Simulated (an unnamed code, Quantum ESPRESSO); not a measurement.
# SrZrO3, cubic perovskite type, strained in the (001) plane: the gap on the mesh at a withheld member of a series

**Set-up.** Quantum ESPRESSO 7.5, PBE, GBRV ultrasoft. The cubic cell is relaxed first; each member is held at its strain in the plane while the axis along [001] relaxes. pwcond (ikind = 0) gives the complex bands along [001] at three points across. Fixed occupations. The series steps biaxial strain in the plane.

| biaxial strain in the plane | gap on the mesh (eV) |
| --- | --- |
| -4 % | 3.310 |
| -3 % | 3.319 |
| -2 % | 3.326 |
| -1 % | 3.331 |
| 1 % | 3.252 |
| 2 % | 3.178 |
| 3 % | 3.108 |
| 4 % | 3.044 |

To predict: What is the gap on the mesh at 0 %?

**Fit.** The rows at -1 % and 1 % give a slope of (3.252 − (3.331))/(1 − (−1)) = −0.0395, so a straight line gives 3.292 eV. A parabola through these and the row at -2 % gives 3.306 eV.

**Check.** 3.333 eV. The line misses by −0.042 and the parabola by −0.027 eV. Neither catches the point well; the series is not smooth on this step.

**Limits.** Atoms keep their symmetric sites, so polar or tilted distortions are left out; semilocal gaps and decay constants are too small; no spin-orbit coupling; three points across.

Wall times in the study that this comes from, which may hold more runs than are used here (PBE, SrZrO3, 5 atoms), all on 4 MPI ranks of Arm Neoverse V1, shared host:

| program | run | k-mesh | cutoff | runs | wall time |
| --- | --- | --- | --- | --- | --- |
| Quantum ESPRESSO's pw.x | cell relaxation | 6×6×6 | 50 Ry | 9 | 23 to 86 s each |
| Quantum ESPRESSO's pw.x | SCF | 6×6×6 | 40 Ry | 9 | 5.6 to 15 s each |
| Quantum ESPRESSO's pwcond.x | complex bands | – | – | 9 | 2.3 to 2.9 min each |

Each time is that of one step. Some steps read the files of earlier runs, which need not all be listed here.
